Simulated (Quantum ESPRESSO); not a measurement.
# Strain and the band edges of Ag3SF (invented, antiperovskite type)

Wanted: volume and shear deformation potentials of Ag3SF (invented, antiperovskite type), with elastic constants from the same runs. The cell was relaxed beforehand at this level; its volume lies 53.2 % under that of the starting entry.

Main program and level: Quantum ESPRESSO 7.5; DFT PBEsol, scalar-relativistic, plane waves, GBRV ultrasoft pseudopotentials.

### 1. The structure

Symmetry: Pm-3m, No. 221, cubic system. Conventional cell: a = 4.643 Å, b = 4.643 Å, c = 4.643 Å, α = 90.00°, β = 90.00°, γ = 90.00°. F has 12 Ag at 3.28 Å nearest. S has 6 Ag at 2.32 Å nearest. Nearest to Ag lie 2 S at 2.32 Å. Farther neighbours and most contacts between anions are not listed.

### 2. Ground state

The self-consistent density of the unstrained cell, on which its band runs build.

Input file scf.in:

```
&control
   calculation = 'scf'
   prefix = 'x'
   outdir = './tmp'
   pseudo_dir = './pseudo'
   tprnfor = .true.
   tstress = .true.
/
&system
   ibrav = 0
   nat = 5
   ntyp = 3
   ecutwfc = 45.0
   ecutrho = 270.0
   occupations = 'smearing'
   smearing = 'mv'
   degauss = 0.02
/
&electrons
   conv_thr = 1.0d-12
   mixing_beta = 0.7
   electron_maxstep = 100
/
ATOMIC_SPECIES
 F      18.9984  F.upf
 S      32.0600  S.upf
 Ag    107.8682  Ag.upf
CELL_PARAMETERS angstrom
     4.643419278    0.000000000    0.000000000
     0.000000000    4.643419278    0.000000000
     0.000000000    0.000000000    4.643419278
ATOMIC_POSITIONS crystal
 F      0.000000000   0.000000000   0.000000000
 S      0.500000000   0.500000000   0.500000000
 Ag     0.500000000   0.500000000   0.000000000
 Ag     0.500000000   0.000000000   0.500000000
 Ag     0.000000000   0.500000000   0.500000000
K_POINTS automatic
 6 6 6 0 0 0
```

On the command line:

```
$ OMP_NUM_THREADS=1 mpirun -n 4 pw.x -nk 4 -in scf.in > scf.out
```

Log:

```text
Program PWSCF v.7.5

     This program is part of the open-source Quantum ESPRESSO suite
     for quantum simulation of materials; please cite
         "P. Giannozzi et al., J. Phys.:Condens. Matter 21 395502 (2009);
         "P. Giannozzi et al., J. Phys.:Condens. Matter 29 465901 (2017);
         "P. Giannozzi et al., J. Chem. Phys. 152 154105 (2020);
     in publications or presentations arising from this work. More details at

[...]
Computing stress (Cartesian axis) and pressure

          total   stress  (Ry/bohr**3)                   (kbar)     P=       -0.02
  -0.00000011   0.00000000   0.00000000           -0.02        0.00        0.00
   0.00000000  -0.00000011   0.00000000            0.00       -0.02        0.00
   0.00000000   0.00000000  -0.00000011            0.00        0.00       -0.02

     Writing all to output data dir ./tmp/x.save/ :
     XML data file, charge density, pseudopotentials, collected wavefunctions

   JOB DONE.
[key lines of the parts left out:]
!    total energy              =    -959.08727437 Ry
the Fermi energy is     9.2201 ev
convergence has been achieved in  17 iterations
```

Elapsed: 17 s, on 4 MPI ranks of AMD EPYC 9R14 (Zen 4), shared host; peak memory 0.14 GiB; 69 s of CPU time.

Numbers from this step:

```
free energy                  : -13049.0471 eV
energy per atom              : -2609.8094 eV
volume per atom              : 20.02 Å³
pressure                     : -0.002 GPa
gap on the ground-state mesh : 1.626 eV
```

At this level the gap is 1.63 eV on the k-mesh of the self-consistent run, which can miss the band edges.

### 3. Curvature at the band edges

The curvature is taken from levels at small steps around each extremum, in 13 directions and at two step lengths.

Input file bands.in:

```
&control
  verbosity = 'high'
   calculation = 'bands'
   prefix = 'x'
   outdir = './tmp'
   pseudo_dir = './pseudo'
/
&system
  nbnd = 46
   ibrav = 0
   nat = 5
   ntyp = 3
   ecutwfc = 45.0
   ecutrho = 270.0
   occupations = 'smearing'
   smearing = 'mv'
   degauss = 0.02
/
&electrons
  diago_full_acc = .true.
  diago_thr_init = 1.0d-9
   conv_thr = 1.0d-12
   mixing_beta = 0.7
   electron_maxstep = 100
/
ATOMIC_SPECIES
 F      18.9984  F.upf
 S      32.0600  S.upf
 Ag    107.8682  Ag.upf
CELL_PARAMETERS angstrom
     4.643419278    0.000000000    0.000000000
     0.000000000    4.643419278    0.000000000
     0.000000000    0.000000000    4.643419278
ATOMIC_POSITIONS crystal
 F      0.000000000   0.000000000   0.000000000
 S      0.500000000   0.500000000   0.500000000
 Ag     0.500000000   0.500000000   0.000000000
 Ag     0.500000000   0.000000000   0.500000000
 Ag     0.000000000   0.500000000   0.500000000
K_POINTS crystal
 212
   0.000000000  0.000000000  0.000000000 1
   0.005912185  0.000000000  0.000000000 1
   0.000000000  0.005912185  0.000000000 1
   0.000000000  0.000000000  0.005912185 1
   0.004180546  0.004180546  0.000000000 1
   0.004180546 -0.004180546  0.000000000 1
   0.004180546  0.000000000  0.004180546 1
   0.004180546  0.000000000 -0.004180546 1
      [... 204 more points cut here ...]
```

On the command line:

```
$ OMP_NUM_THREADS=1 mpirun -n 4 pw.x -nk 4 -in bands.in > bands.out
```

Log:

```text
[banner, memory and clock lines left out]
Program PWSCF v.7.5

     Atomic positions and unit cell read from directory:
     ./tmp/x.save/

     Message from routine setup:
     using ibrav=0 with symmetry is DISCOURAGED, use correct ibrav instead

     G-vector sticks info

     bravais-lattice index     =            0
     lattice parameter (alat)  =       8.7748  a.u.
     unit-cell volume          =     675.6321 (a.u.)^3
     number of atoms/cell      =            5
     number of atomic types    =            3
     number of electrons       =        70.00
[...]
k = 0.0000 0.0059 0.0000 (  3407 PWs)   bands (ev):

[...]
15.9186  18.1006  18.1006  18.1008  19.5420  19.5444

          k = 0.0000 0.0000 0.0059 (  3407 PWs)   bands (ev):

[...]
15.9186  18.1006  18.1006  18.1008  19.5420  19.5444

     [... levels at further points cut ...]
          k = 0.0341-0.5341-0.5341 (  3449 PWs)   bands (ev):

[...]
5.1524   5.1671   5.2798   5.3456   5.5864   6.5930   6.6120   7.2772
     7.5667   8.1083   8.1354  10.6641  10.7934  14.4223  14.4337  14.9987
    14.9996  17.2788  17.4641  18.7066  18.7692  19.9855

     XML data file, pseudopotentials, collected wavefunctions
```

Elapsed: 46 s, on 4 MPI ranks; peak memory 0.1 GiB; 3.1 min of CPU time.

Numbers from this step:

- gap: 1.626 eV
- least direct gap at the extrema: 2.432 eV

Principal masses from central differences at 0.008 and 0.03 1/Å; none where several bands meet, where no mass tensor could be fitted or where the gap at the point is too small for a parabola; 0.04 and 0.08 1/Å away from Γ, extrapolated to zero step, since the plane-wave count jumps with k. Band extrema:

```csv
band,point,k1,k2,k3,valleys in the zone,degeneracy,E - E_VBM (eV),direct gap there (eV),m1 (m_e),m2 (m_e),m3 (m_e),DOS mass of one valley (m_e),conductivity mass (m_e),non-parabolicity (1/eV)
conduction,Γ,0,0,0,1,1,1.626,2.463,0.394,0.394,0.394,0.394,0.394,-
conduction,X,0,0,-0.5,3,1,2.396,3.089,0.499,0.499,23.1,1.79,0.74,-
conduction,M,0,-0.5,-0.5,3,1,2.432,2.432,0.207,0.207,0.72,0.314,0.272,-
valence,M,0,-0.5,-0.5,3,2,0,2.432,-,-,-,-,-,-
```

The refined gap is 1.626 eV, within a few meV of the value on the ground-state mesh.

### 4. Ground state of the strained cell: uniform, +1 %

Uniform scaling of the cell gives the volume potentials and the stiffness against it.

The cell differs from the one that the last finished run ended in (a 4.643 → 4.690 Å, b 4.643 → 4.690 Å, c 4.643 → 4.690 Å).

Changes to scf.in since step 2:

```diff
@@ -19,3 +19,3 @@
 &electrons
-   conv_thr = 1.0d-12
+   conv_thr = 1.0d-10
    mixing_beta = 0.7
@@ -28,5 +28,5 @@
 CELL_PARAMETERS angstrom
-     4.643419278    0.000000000    0.000000000
-     0.000000000    4.643419278    0.000000000
-     0.000000000    0.000000000    4.643419278
+     4.689853471    0.000000000    0.000000000
+     0.000000000    4.689853471    0.000000000
+     0.000000000    0.000000000    4.689853471
 ATOMIC_POSITIONS crystal
@@ -38,2 +38,2 @@
 K_POINTS automatic
- 6 6 6 0 0 0
+ 4 4 4 0 0 0
```

On the command line:

```
$ OMP_NUM_THREADS=1 mpirun -n 4 pw.x -nk 4 -in scf.in > scf.out
```

Log:

```text
[banner, memory and clock lines left out]
Program PWSCF v.7.5

     Message from routine setup:
     using ibrav=0 with symmetry is DISCOURAGED, use correct ibrav instead

     G-vector sticks info

     bravais-lattice index     =            0
     lattice parameter (alat)  =       8.8625  a.u.
     unit-cell volume          =     696.1045 (a.u.)^3
     number of atoms/cell      =            5
     number of atomic types    =            3
[...]
Total force =     0.000000     Total SCF correction =     0.000000

     Computing stress (Cartesian axis) and pressure

          total   stress  (Ry/bohr**3)                   (kbar)     P=      -17.47
  -0.00011879   0.00000000   0.00000000          -17.47        0.00        0.00
   0.00000000  -0.00011879   0.00000000            0.00      -17.47        0.00
   0.00000000   0.00000000  -0.00011879            0.00        0.00      -17.47

     XML data file, charge density, pseudopotentials, collected wavefunctions
[key lines of the parts left out:]
!    total energy              =    -959.08679325 Ry
the Fermi energy is     8.6944 ev
convergence has been achieved in  16 iterations
```

Run time: 13 s. Hardware: 4 MPI ranks; peak memory 0.17 GiB.

A gap read on the k-mesh alone can miss the band edges.

### 5. Strained cell: uniform, +1 %

The levels at the band extrema in this cell.

Input file bands.in:

```
&control
  verbosity = 'high'
   calculation = 'bands'
   prefix = 'x'
   outdir = './tmp'
   pseudo_dir = './pseudo'
/
&system
  nbnd = 43
   ibrav = 0
   nat = 5
   ntyp = 3
   ecutwfc = 45.0
   ecutrho = 270.0
   occupations = 'smearing'
   smearing = 'mv'
   degauss = 0.02
/
&electrons
  diago_full_acc = .true.
  diago_thr_init = 1.0d-9
   conv_thr = 1.0d-10
   mixing_beta = 0.7
   electron_maxstep = 100
/
ATOMIC_SPECIES
 F      18.9984  F.upf
 S      32.0600  S.upf
 Ag    107.8682  Ag.upf
CELL_PARAMETERS angstrom
     4.689853471    0.000000000    0.000000000
     0.000000000    4.689853471    0.000000000
     0.000000000    0.000000000    4.689853471
ATOMIC_POSITIONS crystal
 F      0.000000000   0.000000000   0.000000000
 S      0.500000000   0.500000000   0.500000000
 Ag     0.500000000   0.500000000   0.000000000
 Ag     0.500000000   0.000000000   0.500000000
 Ag     0.000000000   0.500000000   0.500000000
K_POINTS crystal
 4
   0.000000000  0.000000000  0.000000000 1
   0.000000000  0.500000000  0.500000000 1
   0.500000000  0.000000000  0.500000000 1
   0.500000000  0.500000000  0.000000000 1
```

On the command line:

```
$ OMP_NUM_THREADS=1 mpirun -n 4 pw.x -nk 4 -in bands.in > bands.out
```

Log:

```text
[banner, memory and clock lines left out]
Program PWSCF v.7.5

     Atomic positions and unit cell read from directory:
     ./tmp/x.save/

     Message from routine setup:
     using ibrav=0 with symmetry is DISCOURAGED, use correct ibrav instead

     G-vector sticks info

     bravais-lattice index     =            0
     lattice parameter (alat)  =       8.8625  a.u.
     unit-cell volume          =     696.1045 (a.u.)^3
     number of atoms/cell      =            5
     number of atomic types    =            3
     number of electrons       =        70.00
[...]
3.5530   4.0082   4.0082   4.0082   4.1828   4.1828   4.4213   4.4213
[...]
15.3858  17.5451  17.5451

          k = 0.0000 0.5000 0.5000 (  3556 PWs)   bands (ev):

[...]
14.4173  16.8195  17.0707

          k = 0.5000 0.0000 0.5000 (  3556 PWs)   bands (ev):

[...]
14.4173  16.8195  17.0707

          k = 0.5000 0.5000 0.0000 (  3556 PWs)   bands (ev):

[...]
4.8075   4.8075   4.8965   4.9323   5.1936   6.2255   6.2255   6.8133
     7.1945   7.7049   7.7049  10.2026  10.2518  14.0148  14.0148  14.4173
    14.4173  16.8195  17.0707

     XML data file, pseudopotentials, collected wavefunctions
```

Elapsed: 3 s, on 4 MPI ranks; peak memory 0.17 GiB; 11 s of CPU time.

From the highest filled level of the list; bands 1 to 35 are filled. Levels at the listed points:

```csv
k1,k2,k3,band 33 (eV),band 34 (eV),band 35 (eV),band 36 (eV),band 37 (eV),band 38 (eV)
0,0,0,-0.7572,-0.7572,-0.7572,1.484,3.657,3.657
0,0.5,0.5,-0.5104,0,0,2.498,2.547,6.31
0.5,0,0.5,-0.5104,0,0,2.498,2.547,6.31
0.5,0.5,0,-0.5104,0,0,2.498,2.547,6.31
```

### 6. Ground state of the strained cell: uniform, -1 %

The same strain reversed: the difference of the two runs gives the linear term.

The cell differs from the one that the last finished run ended in (a 4.690 → 4.597 Å, b 4.690 → 4.597 Å, c 4.690 → 4.597 Å).

Changes to scf.in since step 4:

```diff
@@ -28,5 +28,5 @@
 CELL_PARAMETERS angstrom
-     4.689853471    0.000000000    0.000000000
-     0.000000000    4.689853471    0.000000000
-     0.000000000    0.000000000    4.689853471
+     4.596985085    0.000000000    0.000000000
+     0.000000000    4.596985085    0.000000000
+     0.000000000    0.000000000    4.596985085
 ATOMIC_POSITIONS crystal
```

On the command line:

```
$ OMP_NUM_THREADS=1 mpirun -n 4 pw.x -nk 4 -in scf.in > scf.out
```

Log:

```text
[banner, memory and clock lines left out]
Program PWSCF v.7.5

     Message from routine setup:
     using ibrav=0 with symmetry is DISCOURAGED, use correct ibrav instead

     G-vector sticks info

     bravais-lattice index     =            0
     lattice parameter (alat)  =       8.6870  a.u.
     unit-cell volume          =     655.5652 (a.u.)^3
     number of atoms/cell      =            5
     number of atomic types    =            3
[...]
Total force =     0.000000     Total SCF correction =     0.000000

     Computing stress (Cartesian axis) and pressure

          total   stress  (Ry/bohr**3)                   (kbar)     P=       21.47
   0.00014592   0.00000000   0.00000000           21.47        0.00        0.00
   0.00000000   0.00014592   0.00000000            0.00       21.47        0.00
   0.00000000   0.00000000   0.00014592            0.00        0.00       21.47

     XML data file, charge density, pseudopotentials, collected wavefunctions
[key lines of the parts left out:]
!    total energy              =    -959.08488203 Ry
the Fermi energy is     9.7444 ev
convergence has been achieved in  15 iterations
```

Elapsed: 12 s, on 4 MPI ranks; peak memory 0.17 GiB; 46 s of CPU time.

The run ends at a pressure of 2.15 GPa.

### 7. Strained cell: uniform, -1 %

Changes to bands.in since step 5:

```diff
@@ -30,5 +30,5 @@
 CELL_PARAMETERS angstrom
-     4.689853471    0.000000000    0.000000000
-     0.000000000    4.689853471    0.000000000
-     0.000000000    0.000000000    4.689853471
+     4.596985085    0.000000000    0.000000000
+     0.000000000    4.596985085    0.000000000
+     0.000000000    0.000000000    4.596985085
 ATOMIC_POSITIONS crystal
```

On the command line:

```
$ OMP_NUM_THREADS=1 mpirun -n 4 pw.x -nk 4 -in bands.in > bands.out
```

Log:

```text
[banner, memory and clock lines left out]
Program PWSCF v.7.5

     Atomic positions and unit cell read from directory:
     ./tmp/x.save/

     Message from routine setup:
     using ibrav=0 with symmetry is DISCOURAGED, use correct ibrav instead

     G-vector sticks info

     bravais-lattice index     =            0
     lattice parameter (alat)  =       8.6870  a.u.
     unit-cell volume          =     655.5652 (a.u.)^3
     number of atoms/cell      =            5
     number of atomic types    =            3
     number of electrons       =        70.00
[...]
4.1546   4.6876   4.6876   4.6876   4.8630   4.8630   5.1268   5.1268
[...]
16.4739  18.6832  18.6832

          k = 0.0000 0.5000 0.5000 (  3348 PWs)   bands (ev):

[...]
15.4076  17.9169  18.3434

          k = 0.5000 0.0000 0.5000 (  3348 PWs)   bands (ev):

[...]
15.4076  17.9169  18.3434

          k = 0.5000 0.5000 0.0000 (  3348 PWs)   bands (ev):

[...]
5.5381   5.5381   5.6619   5.7089   6.0032   7.0078   7.0078   7.7612
     7.9753   8.6047   8.6047  10.9694  11.2609  15.2095  15.2095  15.4076
    15.4076  17.9169  18.3434

     XML data file, pseudopotentials, collected wavefunctions
```

It took 2.7 s on 4 MPI ranks; peak memory 0.17 GiB; 9.7 s of CPU time.

From the highest filled level of the list; bands 1 to 35 are filled. Levels at the listed points:

```csv
k1,k2,k3,band 33 (eV),band 34 (eV),band 35 (eV),band 36 (eV),band 37 (eV),band 38 (eV)
0,0,0,-0.9247,-0.9247,-0.9247,1.782,3.82,3.82
0,0.5,0.5,-0.6294,0,0,2.365,2.656,6.605
0.5,0,0.5,-0.6294,0,0,2.365,2.656,6.605
0.5,0.5,0,-0.6294,0,0,2.365,2.656,6.605
```

### 8. Ground state of the strained cell: along z, +1 %

A stretch along z lowers the symmetry: it can split degenerate edges and shift valleys on the z axis against those on x and y.

The cell differs from the one that the last finished run ended in (a 4.597 → 4.643 Å, b 4.597 → 4.643 Å, c 4.597 → 4.690 Å).

Changes to scf.in since step 6:

```diff
@@ -28,5 +28,5 @@
 CELL_PARAMETERS angstrom
-     4.596985085    0.000000000    0.000000000
-     0.000000000    4.596985085    0.000000000
-     0.000000000    0.000000000    4.596985085
+     4.643419278    0.000000000    0.000000000
+     0.000000000    4.643419278    0.000000000
+     0.000000000    0.000000000    4.689853471
 ATOMIC_POSITIONS crystal
```

On the command line:

```
$ OMP_NUM_THREADS=1 mpirun -n 4 pw.x -nk 4 -in scf.in > scf.out
```

Log:

```text
[banner, memory and clock lines left out]
Program PWSCF v.7.5

     Message from routine setup:
     using ibrav=0 with symmetry is DISCOURAGED, use correct ibrav instead

     G-vector sticks info

     bravais-lattice index     =            0
     lattice parameter (alat)  =       8.7748  a.u.
     unit-cell volume          =     682.3885 (a.u.)^3
     number of atoms/cell      =            5
     number of atomic types    =            3
[...]
Total force =     0.000000     Total SCF correction =     0.000000

     Computing stress (Cartesian axis) and pressure

          total   stress  (Ry/bohr**3)                   (kbar)     P=       -5.78
  -0.00001250   0.00000000   0.00000000           -1.84        0.00        0.00
   0.00000000  -0.00001250   0.00000000            0.00       -1.84        0.00
   0.00000000   0.00000000  -0.00009283            0.00        0.00      -13.66

     XML data file, charge density, pseudopotentials, collected wavefunctions
[key lines of the parts left out:]
!    total energy              =    -959.08715939 Ry
the Fermi energy is     9.0332 ev
convergence has been achieved in  16 iterations
```

It took 17 s on 4 MPI ranks; peak memory 0.17 GiB; 65 s of CPU time.

The run ends at a pressure of -0.58 GPa.

### 9. Strained cell: along z, +1 %

Changes to bands.in since step 7:

```diff
@@ -30,5 +30,5 @@
 CELL_PARAMETERS angstrom
-     4.596985085    0.000000000    0.000000000
-     0.000000000    4.596985085    0.000000000
-     0.000000000    0.000000000    4.596985085
+     4.643419278    0.000000000    0.000000000
+     0.000000000    4.643419278    0.000000000
+     0.000000000    0.000000000    4.689853471
 ATOMIC_POSITIONS crystal
```

On the command line:

```
$ OMP_NUM_THREADS=1 mpirun -n 4 pw.x -nk 4 -in bands.in > bands.out
```

Log:

```text
[banner, memory and clock lines left out]
Program PWSCF v.7.5

     Atomic positions and unit cell read from directory:
     ./tmp/x.save/

     Message from routine setup:
     using ibrav=0 with symmetry is DISCOURAGED, use correct ibrav instead

     G-vector sticks info

     bravais-lattice index     =            0
     lattice parameter (alat)  =       8.7748  a.u.
     unit-cell volume          =     682.3885 (a.u.)^3
     number of atoms/cell      =            5
     number of atomic types    =            3
     number of electrons       =        70.00
[...]
3.7676   4.2251   4.2282   4.2282   4.3737   4.4304   4.6241   4.6775
[...]
15.7635  17.8855  17.9312

          k = 0.0000 0.5000 0.4950 (  3500 PWs)   bands (ev):

[...]
14.7911  17.1269  17.4862

          k = 0.5000 0.0000 0.4950 (  3500 PWs)   bands (ev):

[...]
14.7911  17.1269  17.4862

          k = 0.5000 0.5000 0.0000 (  3476 PWs)   bands (ev):

[...]
5.0336   5.0422   5.1882   5.2303   5.4406   6.4851   6.4851   7.1508
     7.4435   7.9958   7.9958  10.4135  10.5541  14.4461  14.4461  14.6736
    14.6736  17.2237  17.5322

     XML data file, pseudopotentials, collected wavefunctions
```

It took 2.9 s on 4 MPI ranks; peak memory 0.17 GiB.

From the highest filled level of the list; bands 1 to 35 are filled. Levels at the listed points:

| k1 | k2 | k3 | band 33 (eV) | band 34 (eV) | band 35 (eV) | band 36 (eV) | band 37 (eV) | band 38 (eV) |
| --- | --- | --- | --- | --- | --- | --- | --- | --- |
| 0 | 0 | 0 | -0.8252 | -0.8236 | -0.8236 | 1.566 | 3.658 | 3.738 |
| 0 | 0.5 | 0.5 | -0.5599 | -0.0273 | 0 | 2.46 | 2.584 | 6.334 |
| 0.5 | 0 | 0.5 | -0.5599 | -0.0273 | 0 | 2.46 | 2.584 | 6.334 |
| 0.5 | 0.5 | 0 | -0.566 | -0.0137 | -0.0137 | 2.404 | 2.545 | 6.437 |

(Part 1 of 2 ends here.)

[Launcher and loader lines and one remark on files are left out of these logs.]

[Logs are printed without paths, hosts, clocks, repeated set-up lines and the standing remarks that a program may print on its own settings, such as how far it seeks lower states.]

[Hosts, paths, dates, database ids (printed as entryN), source tags and the programs' standing remarks are cut or masked in the printed files.]
